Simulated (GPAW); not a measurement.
# A Ca chain with a C atom bridging one bond: transmission at several levels

Wanted: the zero-bias transmission of a Ca chain with a C atom bridging one bond on a ladder of levels, with run times.

Calculated with GPAW 26.7.0; GPAW LCAO, PAW setups; Landauer transmission from Green's functions with principal layers (ASE), zero bias.

**1. Set-up**

The cell holds 11 atoms: 10 Ca and 1 C. Its edges and angles: a = 9.000 Å, b = 9.000 Å, c = 39.200 Å, α = 90.0°, β = 90.0°, γ = 90.0°. Regions: left lead, 5 atoms (5 Ca); channel, 1 atom (1 C); right lead, 5 atoms (5 Ca). Vacuum lies along a and b. The structure is stacked along c, and the current runs across the ab planes.

Structure file:

```cif
data_structure
_symmetry_space_group_name_H-M 'P 1'
_symmetry_Int_Tables_number 1
_cell_length_a 9.0000
_cell_length_b 9.0000
_cell_length_c 39.2000
_cell_angle_alpha 90.000
_cell_angle_beta 90.000
_cell_angle_gamma 90.000
_cell_volume 3175.20
loop_
_atom_site_label
_atom_site_type_symbol
_atom_site_fract_x
_atom_site_fract_y
_atom_site_fract_z
_atom_site_occupancy
Ca1 Ca 0.50000 0.50000 0.04974 1
Ca2 Ca 0.50000 0.50000 0.14923 1
Ca3 Ca 0.50000 0.50000 0.24872 1
Ca4 Ca 0.50000 0.50000 0.34821 1
Ca5 Ca 0.50000 0.50000 0.44770 1
C6 C 0.64917 0.50000 0.50000 1
Ca7 Ca 0.50000 0.50000 0.55230 1
Ca8 Ca 0.50000 0.50000 0.65179 1
Ca9 Ca 0.50000 0.50000 0.75128 1
Ca10 Ca 0.50000 0.50000 0.85077 1
Ca11 Ca 0.50000 0.50000 0.95026 1
```

**2. GPAW, dzp**

The script solves lead and junction separately, takes H and S in the orbital basis, and joins semi-infinite leads through their self-energies; the dzp basis is the working standard.

File run.py:

```python
import json
import numpy as np
from ase import Atoms
from ase.transport.calculators import TransportCalculator
from gpaw import GPAW, FermiDirac
from gpaw.lcao.tools import get_lcao_hamiltonian
from scipy.linalg import eigh

# The junction with lead layers at both ends, along the third cell vector
device = Atoms(
    ['Ca', 'Ca', 'Ca', 'Ca', 'Ca', 'C', 'Ca', 'Ca', 'Ca', 'Ca', 'Ca'],
    positions=[
        [4.50000, 4.50000, 1.95000],
        [4.50000, 4.50000, 5.85000],
        [4.50000, 4.50000, 9.75000],
        [4.50000, 4.50000, 13.65000],
        [4.50000, 4.50000, 17.55000],
        [5.84255, 4.50000, 19.60000],
        [4.50000, 4.50000, 21.65000],
        [4.50000, 4.50000, 25.55000],
        [4.50000, 4.50000, 29.45000],
        [4.50000, 4.50000, 33.35000],
        [4.50000, 4.50000, 37.25000]],
    cell=[[9.0, 0.0, 0.0], [0.0, 9.0, 0.0], [0.0, 0.0, 39.2]],
    pbc=True)

# One principal layer of the lead: the first 3 atoms of the device
lead = Atoms(
    ['Ca', 'Ca', 'Ca'],
    positions=[
        [4.50000, 4.50000, 1.95000],
        [4.50000, 4.50000, 5.85000],
        [4.50000, 4.50000, 9.75000]],
    cell=[[9.0, 0.0, 0.0], [0.0, 9.0, 0.0], [0.0, 0.0, 11.7]],
    pbc=True)

settings = dict(mode='lcao', basis='dzp', xc='PBE', h=0.2,
                occupations=FermiDirac(0.1), maxiter=250,
                mixer=dict(beta=0.1, nmaxold=8, weight=100.0),
                convergence=dict(density=0.0001))
energies = np.arange(-2, 2 + 1e-9, 0.05)
eta = 0.0001
n1, n2 = 1, 1
# k and -k transmit alike, so half of the mesh across the current serves
mesh = [(i, j) for i in range(n1) for j in range(n2) if (i, j) <= (-i % n1, -j % n2)]
weights = np.array([1 if (i, j) == (-i % n1, -j % n2) else 2 for i, j in mesh]) / (n1 * n2)

# [... helper functions left out ...]
fermi_lead = ground_state(lead, (1, 1, 10), 'lead.txt')
fermi_device = ground_state(device, (1, 1, 2), 'device.txt')
# [... loop over the mesh left out, but for ...]
        # Shift the lead onto the potential of the device's first layer
        shift = ((H[:, 0, 0] - H0[:, 0, 0]) / S0[0, 0]).real.mean()
# [...]
kT = 8.617333e-5 * 200
bias = [0.1, 0.2, 0.5, 1.0, 1.5, 2.0]
# [... integrals and printing left out ...]
```

Started as:

```
$ OMP_NUM_THREADS=1 OPENBLAS_NUM_THREADS=1 python run.py
```

The log of the run:

```text
gpaw.KohnShamConvergenceError
```

Wall time 14 min (1 thread of Intel Xeon 6975P-C (Granite Rapids), shared host); peak memory 1.3 GiB.

The run stopped without converging, so none of its numbers is a property of the system.

**3. Single-zeta polarised basis**

One radial function a shell plus polarisation makes the matrices smaller; the question is what that costs.

run.py, as its differences from that of step 2:

```diff
@@ -36,3 +36,3 @@
 
-settings = dict(mode='lcao', basis='dzp', xc='PBE', h=0.2,
+settings = dict(mode='lcao', basis='szp(dzp)', xc='PBE', h=0.2,
                 occupations=FermiDirac(0.1), maxiter=250,
```

The log of the run:

```text
gpaw.KohnShamConvergenceError
```

Wall time 10 min (1 thread); peak memory 1.2 GiB.

The run stopped without converging, so none of its numbers is a property of the system.

**4. Minimal basis**

The minimal basis is the cheapest rung: no second zeta and no polarisation.

run.py, as its differences from that of step 3:

```diff
@@ -36,3 +36,3 @@
 
-settings = dict(mode='lcao', basis='szp(dzp)', xc='PBE', h=0.2,
+settings = dict(mode='lcao', basis='sz(dzp)', xc='PBE', h=0.2,
                 occupations=FermiDirac(0.1), maxiter=250,
```

The log of the run:

```text
gpaw.KohnShamConvergenceError
```

It took 8 min on 1 thread; peak memory 1.2 GiB.

No converged result was reached; the numbers in the log don't describe the system.

**5. RPBE in the dzp basis**

Back in the dzp basis, the functional changes from PBE to RPBE, to set the spread between functionals beside that between bases.

run.py, as its differences from that of step 4:

```diff
@@ -36,3 +36,3 @@
 
-settings = dict(mode='lcao', basis='sz(dzp)', xc='PBE', h=0.2,
+settings = dict(mode='lcao', basis='dzp', xc='RPBE', h=0.2,
                 occupations=FermiDirac(0.1), maxiter=250,
```

The log of the run:

```text
gpaw.KohnShamConvergenceError
```

The job ended after 13 min (1 thread; peak memory 1.3 GiB).

No converged result was reached; the numbers in the log don't describe the system.

**6. Grid spacing 0.3, SCF mesh 1×1×1**

The real-space grid carries density and potential; a coarse one breaks translation symmetry along the lead and scatters electrons that should pass. The SCF mesh sets the Fermi level of the repeated cell.

run.py, as its differences from that of step 5:

```diff
@@ -36,3 +36,3 @@
 
-settings = dict(mode='lcao', basis='dzp', xc='RPBE', h=0.2,
+settings = dict(mode='lcao', basis='dzp', xc='PBE', h=0.3,
                 occupations=FermiDirac(0.1), maxiter=250,
@@ -49,3 +49,3 @@
 fermi_lead = ground_state(lead, (1, 1, 10), 'lead.txt')
-fermi_device = ground_state(device, (1, 1, 2), 'device.txt')
+fermi_device = ground_state(device, (1, 1, 1), 'device.txt')
 # [... loop over the mesh left out, but for ...]
```

The log of the run:

```text
gpaw.KohnShamConvergenceError
```

Run time: 2.8 min. Hardware: 1 thread; peak memory 0.47 GiB.

The run stopped without converging, so none of its numbers is a property of the system.

**7. A second varied run**

A last run, with other settings again.

run.py, as its differences from that of step 6:

```diff
@@ -36,4 +36,4 @@
 
-settings = dict(mode='lcao', basis='dzp', xc='PBE', h=0.3,
-                occupations=FermiDirac(0.1), maxiter=250,
+settings = dict(mode='lcao', basis='dzp', xc='PBE', h=0.2,
+                occupations=FermiDirac(0.1), maxiter=3,
                 mixer=dict(beta=0.1, nmaxold=8, weight=100.0),
@@ -49,3 +49,3 @@
 fermi_lead = ground_state(lead, (1, 1, 10), 'lead.txt')
-fermi_device = ground_state(device, (1, 1, 1), 'device.txt')
+fermi_device = ground_state(device, (1, 1, 2), 'device.txt')
 # [... loop over the mesh left out, but for ...]
```

The log of the run:

```text
gpaw.KohnShamConvergenceError
```

The job ended after 5.7 s (1 thread; peak memory 0.45 GiB).

No converged result was reached; the numbers in the log don't describe the system.

The fault put into the input: too few SCF iterations (maxiter = 3).

**8. What came out**

No run of this session gave a sound result, so the opening question stays open. Put into the input on purpose: too few SCF iterations.

[Logs are printed without paths, hosts, clocks, repeated set-up lines and the standing remarks that a program may print on its own settings, such as how far it seeks lower states.]

[Hosts, paths, dates, database ids (printed as entryN), source tags and the programs' standing remarks are cut or masked in the printed files.]
